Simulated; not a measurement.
# Twisted h-SiC/h-AlN monolayer on bilayer, 46.83° (114 atoms) in motion, part 2 of 3

How do the atoms of twisted h-SiC/h-AlN monolayer on bilayer, 46.83° (114 atoms) move, and what local order do they keep?

Kohn-Sham DFT, PBE+D4, PAW (set soft_2), plane waves.

The cell: 38 Si, 38 C, 19 Al and 19 N. Only the Γ point is sampled, in a cell whose shortest periodic width is 12 Å.

So far. Step 2 (Dynamics started at 300 K): Over the second half of 83 fs the temperature averages 180 K, rising from about 162 to 195 K (means over the first and last quarter of that half). The conserved energy stays within 0.090 meV/atom, peak to peak. From first frame to last N has the largest mean square displacement, 0.044 Å² at the end; the farthest move is 0.47 Å.

**3. Structure statistics late in the run**

The g(r) is a mean over the second half; what follows it is taken at the last frame.

Mean of 15 frames; normalised to the volume that the atoms fill. g(r), total and by pair (bins of 0.2 Å):

| r (Å) | total | C-C | C-Si | C-Al | C-N | Si-Si | Si-Al |
| --- | --- | --- | --- | --- | --- | --- | --- |
| 1.70 | 2.22 | 0.00 | 6.90 | 0.00 | 0.00 | 0.00 | 0.00 |
| 1.90 | 2.49 | 0.00 | 7.25 | 0.00 | 0.00 | 0.00 | 0.00 |
| 2.10 | 0.00 | 0.00 | 0.00 | 0.00 | 0.00 | 0.00 | 0.00 |
| 2.30 | 0.00 | 0.00 | 0.00 | 0.00 | 0.00 | 0.00 | 0.00 |
| 2.50 | 0.00 | 0.00 | 0.00 | 0.00 | 0.00 | 0.00 | 0.00 |
| 2.70 | 0.00 | 0.00 | 0.00 | 0.00 | 0.00 | 0.00 | 0.00 |
| 2.90 | 0.03 | 0.01 | 0.06 | 0.01 | 0.00 | 0.00 | 0.00 |
| 3.10 | 3.16 | 9.35 | 0.22 | 0.13 | 0.00 | 9.41 | 0.00 |
| 3.30 | 0.21 | 0.09 | 0.37 | 0.27 | 0.08 | 0.03 | 0.08 |
| 3.50 | 1.08 | 0.75 | 2.15 | 0.31 | 0.63 | 0.80 | 0.74 |
| 3.70 | 1.43 | 1.73 | 2.68 | 0.50 | 0.63 | 1.83 | 0.69 |
| 3.90 | 0.49 | 0.83 | 0.44 | 0.49 | 0.64 | 0.71 | 0.49 |
| 4.10 | 0.28 | 0.03 | 0.01 | 0.70 | 0.44 | 0.00 | 0.53 |
| 4.30 | 0.38 | 0.00 | 0.51 | 0.77 | 0.41 | 0.00 | 0.44 |
| 4.50 | 0.53 | 0.00 | 1.34 | 0.52 | 0.48 | 0.03 | 0.53 |
| 4.70 | 1.67 | 0.73 | 4.29 | 0.48 | 0.59 | 0.70 | 0.46 |
| 4.90 | 0.78 | 1.04 | 1.13 | 0.42 | 0.38 | 1.06 | 0.49 |
| 5.10 | 0.23 | 0.18 | 0.03 | 0.37 | 0.45 | 0.17 | 0.43 |
| 5.30 | 0.72 | 1.61 | 0.00 | 0.31 | 0.53 | 1.68 | 0.48 |
| 5.50 | 0.76 | 1.71 | 0.06 | 0.48 | 0.51 | 1.57 | 0.53 |
| 5.70 | 0.74 | 1.66 | 0.83 | 0.35 | 0.37 | 1.79 | 0.38 |
| 5.90 | 0.47 | 0.92 | 0.48 | 0.39 | 0.38 | 0.89 | 0.34 |
| 6.10 | 0.39 | 0.47 | 0.22 | 0.41 | 0.31 | 0.40 | 0.38 |
| 6.30 | 0.99 | 1.89 | 0.81 | 0.43 | 0.41 | 1.97 | 0.33 |
| 6.50 | 0.90 | 0.00 | 2.30 | 0.44 | 0.30 | 0.00 | 0.39 |
| 6.70 | 0.28 | 0.00 | 0.00 | 0.64 | 0.56 | 0.00 | 0.61 |
| 6.90 | 0.38 | 0.00 | 0.40 | 0.70 | 0.63 | 0.00 | 0.66 |
| 7.10 | 0.72 | 0.49 | 1.26 | 0.52 | 0.65 | 0.50 | 0.62 |

Bonds by pair of elements; cutoffs follow the first minimum of g(r), held within bounds set by covalent radii, and pairs that aren't listed don't count as bonded (cutoffs were set anew for this text, so counts can differ from the run's own analysis):

| pair A-B | cutoff (Å) | bonds | mean length (Å) | spread (Å) | shortest (Å) | B about A | A about B |
| --- | --- | --- | --- | --- | --- | --- | --- |
| C-Si | 2.23 | 114 | 1.80 | 0.027 | 1.73 | 3 | 3 |
| Al-N | 2.27 | 57 | 1.80 | 0.025 | 1.75 | 3 | 3 |

How many atoms have how many bonded neighbours:

| element | mean | 3 |
| --- | --- | --- |
| Al | 3 | 19 |
| C | 3 | 38 |
| N | 3 | 19 |
| Si | 3 | 38 |

Bond angles (no mean is given where the spread exceeds 20°):

| angle | count | mean (°) | spread (°) |
| --- | --- | --- | --- |
| C-Si-C | 114 | 120 | 1.5 |
| Si-C-Si | 114 | 120 | 1.7 |
| N-Al-N | 57 | 120 | 2.5 |
| Al-N-Al | 57 | 120 | 2.3 |

First main peaks of g(r), for some of the pairs, lie near 3.12 Å (C-C), 1.80 Å (C-Si) and 3.12 Å (Si-Si). Counting bonds as in the table, all Al atoms have 3, all C atoms have 3, all N atoms have 3 and all Si atoms have 3 bonded neighbours. The C-Si-C angle averages 120° with a spread of 1.5°.

**4. Single point at the last frame**

The last frame is solved once more, with the analyses that the dynamics left out.

input.yaml

```yaml
crystal:
  lattice:
    - [13.578, 0.0, 0.0]
    - [-6.789, 11.75889, 0.0]
    - [0.0, 0.0, 18.58]
  atoms:
    - { symbol: Si, position: [0.17339, 0.77268, 0.32093] }
    - { symbol: C, position: [0.19066, 0.64906, 0.32654] }
    - { symbol: Si, position: [0.28207, 0.03653, 0.31494] }
    - { symbol: C, position: [0.29859, 0.91498, 0.31853] }
    - { symbol: Si, position: [0.12544, 0.14343, 0.31359] }
    - { symbol: C, position: [0.14342, 0.02331, 0.3061] }
    - { symbol: Si, position: [0.22665, 0.40494, 0.3281] }
    - { symbol: C, position: [0.24753, 0.28202, 0.32466] }
    - { symbol: Si, position: [0.33154, 0.66837, 0.31477] }
    - { symbol: C, position: [0.34749, 0.54202, 0.31915] }
    - { symbol: Si, position: [0.43791, 0.93184, 0.31688] }
    - { symbol: C, position: [0.455, 0.80977, 0.31992] }
    - { symbol: Si, position: [0.38672, 0.29987, 0.31935] }
    - { symbol: C, position: [0.4034, 0.17622, 0.31377] }
    - { symbol: Si, position: [0.48892, 0.56185, 0.32551] }
    - { symbol: C, position: [0.50655, 0.43903, 0.33073] }
    - { symbol: Si, position: [0.59484, 0.82346, 0.31537] }
    - { symbol: C, position: [0.61314, 0.69855, 0.31493] }
    - { symbol: Si, position: [0.7015, 0.088, 0.3225] }
    - { symbol: C, position: [0.7249, 0.9685, 0.30965] }
    - { symbol: Si, position: [0.54282, 0.19455, 0.31815] }
    - { symbol: C, position: [0.56335, 0.06957, 0.31709] }
    - { symbol: Si, position: [0.64743, 0.45697, 0.32314] }
    - { symbol: C, position: [0.66759, 0.33651, 0.31995] }
    - { symbol: Si, position: [0.75367, 0.71963, 0.32192] }
    - { symbol: C, position: [0.77037, 0.59591, 0.32448] }
    - { symbol: Si, position: [0.86129, 0.98308, 0.30895] }
    - { symbol: C, position: [0.87462, 0.85823, 0.31275] }
    - { symbol: Si, position: [0.80623, 0.35103, 0.32455] }
    - { symbol: C, position: [0.81974, 0.22741, 0.33008] }
    - { symbol: Si, position: [0.91076, 0.61203, 0.32248] }
    - { symbol: C, position: [0.92813, 0.48797, 0.3208] }
    - { symbol: Si, position: [0.01605, 0.87635, 0.31019] }
    - { symbol: C, position: [0.03618, 0.75554, 0.31935] }
    - { symbol: Si, position: [0.96118, 0.24228, 0.32817] }
    - { symbol: C, position: [0.98229, 0.12173, 0.3184] }
    - { symbol: Si, position: [0.0693, 0.5077, 0.32912] }
    - { symbol: C, position: [0.08752, 0.38491, 0.33049] }
    - { symbol: Si, position: [0.29288, 0.90862, 0.5015] }
    - { symbol: C, position: [0.3073, 0.78259, 0.49776] }
    - { symbol: Si, position: [0.40353, 0.17439, 0.5065] }
    - { symbol: C, position: [0.41752, 0.04787, 0.50117] }
    - { symbol: Si, position: [0.24703, 0.27957, 0.48839] }
    - { symbol: C, position: [0.26184, 0.15913, 0.49851] }
    - { symbol: Si, position: [0.34977, 0.54155, 0.50042] }
    - { symbol: C, position: [0.37185, 0.42119, 0.49287] }
    - { symbol: Si, position: [0.44997, 0.80048, 0.49078] }
    - { symbol: C, position: [0.47454, 0.68343, 0.50002] }
    - { symbol: Si, position: [0.55567, 0.06397, 0.50156] }
    - { symbol: C, position: [0.57421, 0.94335, 0.48936] }
    - { symbol: Si, position: [0.51143, 0.4405, 0.50145] }
    - { symbol: C, position: [0.52598, 0.31795, 0.5065] }
    - { symbol: Si, position: [0.61359, 0.70436, 0.49304] }
    - { symbol: C, position: [0.63579, 0.5812, 0.49874] }
    - { symbol: Si, position: [0.71836, 0.96534, 0.48606] }
    - { symbol: C, position: [0.73893, 0.84426, 0.48285] }
    - { symbol: Si, position: [0.82178, 0.22704, 0.50175] }
    - { symbol: C, position: [0.84218, 0.10423, 0.4953] }
    - { symbol: Si, position: [0.66588, 0.32912, 0.50997] }
    - { symbol: C, position: [0.67507, 0.20317, 0.50406] }
    - { symbol: Si, position: [0.77284, 0.59347, 0.49455] }
    - { symbol: C, position: [0.78771, 0.46804, 0.50238] }
    - { symbol: Si, position: [0.87722, 0.85593, 0.48915] }
    - { symbol: C, position: [0.8953, 0.73004, 0.49077] }
    - { symbol: Si, position: [0.98221, 0.11814, 0.49107] }
    - { symbol: C, position: [0.00046, 0.9976, 0.48119] }
    - { symbol: Si, position: [0.93036, 0.48951, 0.50389] }
    - { symbol: C, position: [0.94607, 0.36235, 0.50048] }
    - { symbol: Si, position: [0.03325, 0.75321, 0.49502] }
    - { symbol: C, position: [0.0478, 0.62388, 0.49388] }
    - { symbol: Si, position: [0.14162, 0.01889, 0.48763] }
    - { symbol: C, position: [0.15443, 0.89546, 0.49516] }
    - { symbol: Si, position: [0.08465, 0.3768, 0.49398] }
    - { symbol: C, position: [0.10441, 0.2587, 0.496] }
    - { symbol: Si, position: [0.18819, 0.64043, 0.49681] }
    - { symbol: C, position: [0.20953, 0.51884, 0.50038] }
    - { symbol: Al, position: [0.76398, 0.04487, 0.66614] }
    - { symbol: "N", position: [0.78033, 0.18078, 0.66892] }
    [... 30 atom lines left out ...]
    - { symbol: Al, position: [0.07291, 0.56481, 0.68028] }
    - { symbol: "N", position: [0.09076, 0.70767, 0.68555] }
    - { symbol: Al, position: [0.91829, 0.30539, 0.6744] }
    - { symbol: "N", position: [0.92802, 0.44073, 0.67247] }
    - { symbol: Al, position: [0.96377, 0.72325, 0.67741] }
    - { symbol: "N", position: [0.98825, 0.86465, 0.66588] }
kpoints:
  mp_grid: { grid: [1, 1, 1] }
hamiltonian:
  xc: pbe
  dispersion: d4
scf:
  occupations: { method: fermi_dirac, width: 0.05 }
output:
  forces: true
  populations: true
  dos:
    method: { smearing: { sigma: 0.08 } }
    de: 0.1
    projected:
      site_lists:
        Al: [Al]
        C: [C]
        "N": ["N"]
        Si: [Si]
        layer_1: [0, 1, 2, 3, 4, 5, 6, 7, 8, 9, 10, 11, 12, 13, 14, 15, 16, 17, 18, 19, 20, 21, 22, 23, 24, 25, 26, 27, 28, 29, 30, 31, 32, 33, 34, 35, 36, 37]
        layer_2: [38, 39, 40, 41, 42, 43, 44, 45, 46, 47, 48, 49, 50, 51, 52, 53, 54, 55, 56, 57, 58, 59, 60, 61, 62, 63, 64, 65, 66, 67, 68, 69, 70, 71, 72, 73, 74, 75]
        layer_3: [76, 77, 78, 79, 80, 81, 82, 83, 84, 85, 86, 87, 88, 89, 90, 91, 92, 93, 94, 95, 96, 97, 98, 99, 100, 101, 102, 103, 104, 105, 106, 107, 108, 109, 110, 111, 112, 113]
  eigenvalues: true
  write_density: true
  write_potential: true
  volumetric_format: npy
  elf: true
```

Command:

```
$ dft run input.yaml --threads 4 --pin off --max-ram 8192MiB --backend cpu --events-out ev --progress --plain --runs-dir out
```

Numbers of over 12 decimals in the logs are rounded to 6 here.

The log of the run:

```text
[...]
Crystal: 114 atoms, lattice volume = 2966.524 Å³
Basis set: ecut = 420 eV, 57987 PW (Γ), exchange–correlation on 192×192×250 points (8 copies of the dense FFT grid, shifted against one another)
Bands: 342, of which v1, the nominal top of the filled ones, is band 228 counted from 1 (227 counted from 0)
Symmetry: 1 space group operations
[...]
k-points: 1
[...]
SCF iter   1: F=—  HF=-51239.775572 eV  |F-HF|=—  |Δ(HF+E_count)|=         —  Δρ=2.48e-3  dr2=3.21e-1  ethr=1.77e-3  ⟨swp⟩=8.0  Hψ=1892  notcnv=0  defer=70
[...]
SCF iter   9: F=-51239.756276 eV  HF=-51239.756276 eV  |F-HF|=3.70e-8  |Δ(HF+E_count)|=   2.41e-7  Δρ=1.35e-6  dr2=7.52e-8  ethr=2.19e-11  ⟨swp⟩=32.0  Hψ=3827  notcnv=0
[...]
SCF 1 converged in 9 iterations: F = -51239.756276 eV  dr2 = 7.52e-8
[...]
WARN: The output density's exchange-correlation potential varies sharply where the density is thin. Do not read a vacuum level from v_tot or v_xc, or from such a field of the output density. On a cell that repeats whose density bears no net charge and no dipole along the vacuum's axis use v_es (v_loc + v_h of the components); [...]
SCF converged after 9 iterations
Free energy (F): -51239.756276 eV
[...]
Internal energy: -51239.756276 eV  (E = F + TS)
E sigma→0 (E₀):  -51239.756276 eV
Fermi energy:    1.710411 eV
[...]
--- Forces (eV/Å), atoms counted from 1 ---
  atom   1  Si     1.09429265     0.37930895     0.17719338
  atom   2  C      0.25068449     0.22510980    -0.42870146
  atom   3  Si    -0.77602046     0.19192522    -0.23690149
  atom   4  C     -0.04324894    -0.89950055    -0.15470680
  atom   5  Si    -0.67900724    -0.07383565     0.30016907
  atom   6  C     -0.01107470    -1.75929045     0.18542343
  atom   7  Si     0.80074980    -0.79338733    -0.19664177
  atom   8  C     -0.73930148     0.31328475    -0.10877669
  atom   9  Si     0.23110517    -0.52377646     0.80145909
  atom  10  C     -0.00621964     1.32775311    -0.00392795
  atom  11  Si     0.19000997     0.26028085     0.24921235
  atom  12  C      0.49700885    -0.77434771    -0.37580168
  atom  13  Si     0.16379653    -0.23431486     0.37298253
  atom  14  C     -0.04214559     0.35541227     0.07520169
[...]
atom 113  Al     0.84863298    -0.08165779    -0.26807831
  atom 114  N     -1.32501712    -0.34056585     0.30728180
  max |Σ_I F_I| component: 4.83e-4 eV/Å
--- Band table (eV) ---
[...]
--- Löwdin populations: 114 sites ---
  site symbol       q [e]
     0     Si      2.8907
     1      C      4.9810
     2     Si      2.8894
[...]
113      N      6.0763
  spilling = 0.011210 (of n_electrons = 456.000000)
```

Run time: 49 s. Hardware: 4 threads of Arm Neoverse V2, shared host; peak memory 3.2 GiB; 3.2 min of CPU time.

The program notes that the exchange-correlation potential is rough where the density is thin.

Read from the output:

| Property | Result |
| --- | --- |
| free energy | -51239.7563 eV |
| free energy per atom | -449.4715 eV/atom |
| SCF cycles | 9 |
| r.m.s. force component | 0.5825 eV/Å |
| longest force | 2.158 eV/Å |
| Fermi energy | 1.71 eV |
| gap (highest filled to lowest empty level) | 2.279 eV |
| spilling of the projection | 0.01121 |

Length of the force by element:

| element | coordination | atoms | mean length of the force (eV/Å) | spread | least | most |
| --- | --- | --- | --- | --- | --- | --- |
| Al | all | 19 | 0.828 | 0.448 | 0.251 | 1.85 |
| C | all | 38 | 1.03 | 0.443 | 0.287 | 2.07 |
| N | all | 19 | 0.902 | 0.275 | 0.262 | 1.40 |
| Si | all | 38 | 0.844 | 0.452 | 0.273 | 2.16 |

Löwdin charges by element (they lack the spilled electrons, 0.045 e an atom on average):

| element | coordination | atoms | mean charge (e) | spread | least | most |
| --- | --- | --- | --- | --- | --- | --- |
| Al | all | 19 | 1.15 | 0.0131 | 1.12 | 1.17 |
| C | all | 38 | -0.988 | 0.0096 | -1.01 | -0.966 |
| N | all | 19 | -1.08 | 0.0093 | -1.10 | -1.06 |
| Si | all | 38 | 1.09 | 0.0205 | 1.05 | 1.13 |

By region:

| region | atoms | mean length of the force (eV/Å) |
| --- | --- | --- |
| layer 1 | 38 | 0.879 |
| layer 2 | 38 | 0.992 |
| layer 3 | 38 | 0.865 |

States in the cell by windows of 1 eV, zero at the Fermi level; the larger projections on atomic orbitals stand beside the total:

| from (eV) | to (eV) | total | layer 1 | C p | layer 2 | layer 3 | Si p | N p |
| --- | --- | --- | --- | --- | --- | --- | --- | --- |
| -14 | -13 | 32.3 | 1.9 | 0.6 | 9.8 | 20.5 | 2.0 | 0.1 |
| -13 | -12 | 35.9 | 22.7 | 2.0 | 12.8 | 0.1 | 10.4 | 0.0 |
| -12 | -11 | 12.0 | 1.0 | 0.5 | 10.9 | 0.0 | 3.9 | 0.0 |
| -11 | -9 | 0.0 | 0.0 | 0.0 | 0.0 | 0.0 | 0.0 | 0.0 |
| -9 | -8 | 41.9 | 23.4 | 20.9 | 18.2 | 0.1 | 5.6 | 0.0 |
| -8 | -7 | 6.1 | 0.5 | 3.0 | 5.5 | 0.0 | 0.9 | 0.0 |
| -7 | -6 | 16.0 | 10.9 | 7.0 | 1.6 | 3.4 | 4.7 | 2.3 |
| -6 | -5 | 64.7 | 18.3 | 24.3 | 24.6 | 21.3 | 12.6 | 14.3 |
| -5 | -4 | 43.3 | 14.9 | 16.3 | 10.6 | 17.4 | 8.2 | 12.8 |
| -4 | -3 | 63.9 | 21.9 | 31.8 | 25.8 | 15.4 | 15.1 | 11.1 |
| -3 | -2 | 70.2 | 15.9 | 22.2 | 14.4 | 38.9 | 7.9 | 32.8 |
| -2 | -1 | 35.9 | 6.4 | 16.2 | 12.2 | 16.2 | 2.4 | 15.0 |
| -1 | 1 | 0.0 | 0.0 | 0.0 | 0.0 | 0.0 | 0.0 | 0.0 |
| 1 | 2 | 34.4 | 18.1 | 5.8 | 11.2 | 2.2 | 21.8 | 0.4 |
| 2 | 3 | 42.3 | 15.6 | 5.5 | 13.3 | 5.4 | 13.1 | 0.9 |
| 3 | 4 | 32.0 | 7.1 | 4.0 | 9.7 | 7.4 | 5.7 | 1.5 |
| 4 | 5 | 81.1 | 19.5 | 10.7 | 14.9 | 27.3 | 11.9 | 3.4 |

The curve was stored every 0.100 eV, coarse against its broadening of 0.08 eV, so these counts are rough.

Between -16 and -14 eV lie 34 more states.

The levels nearest the highest filled one (over half full), pooled over k-points and spins:

| level less the highest filled one (eV) | occupation |
| --- | --- |
| -0.110 | 2 |
| -0.0785 | 2 |
| -0.0712 | 2 |
| -0.056 | 2 |
| -0.0266 | 2 |
| 0 | 2 |
| 2.28 | 0 |
| 2.32 | 0 |
| 2.36 | 0 |
| 2.39 | 0 |
| 2.43 | 0 |
| 2.44 | 0 |

[end of part 2 of 3]

[Logs are printed without paths, hosts, clocks, repeated set-up lines and the standing remarks that a program may print on its own settings, such as how far it seeks lower states.]

[Hosts, paths, dates, database ids (printed as entryN), source tags and the programs' standing remarks are cut or masked in the printed files.]
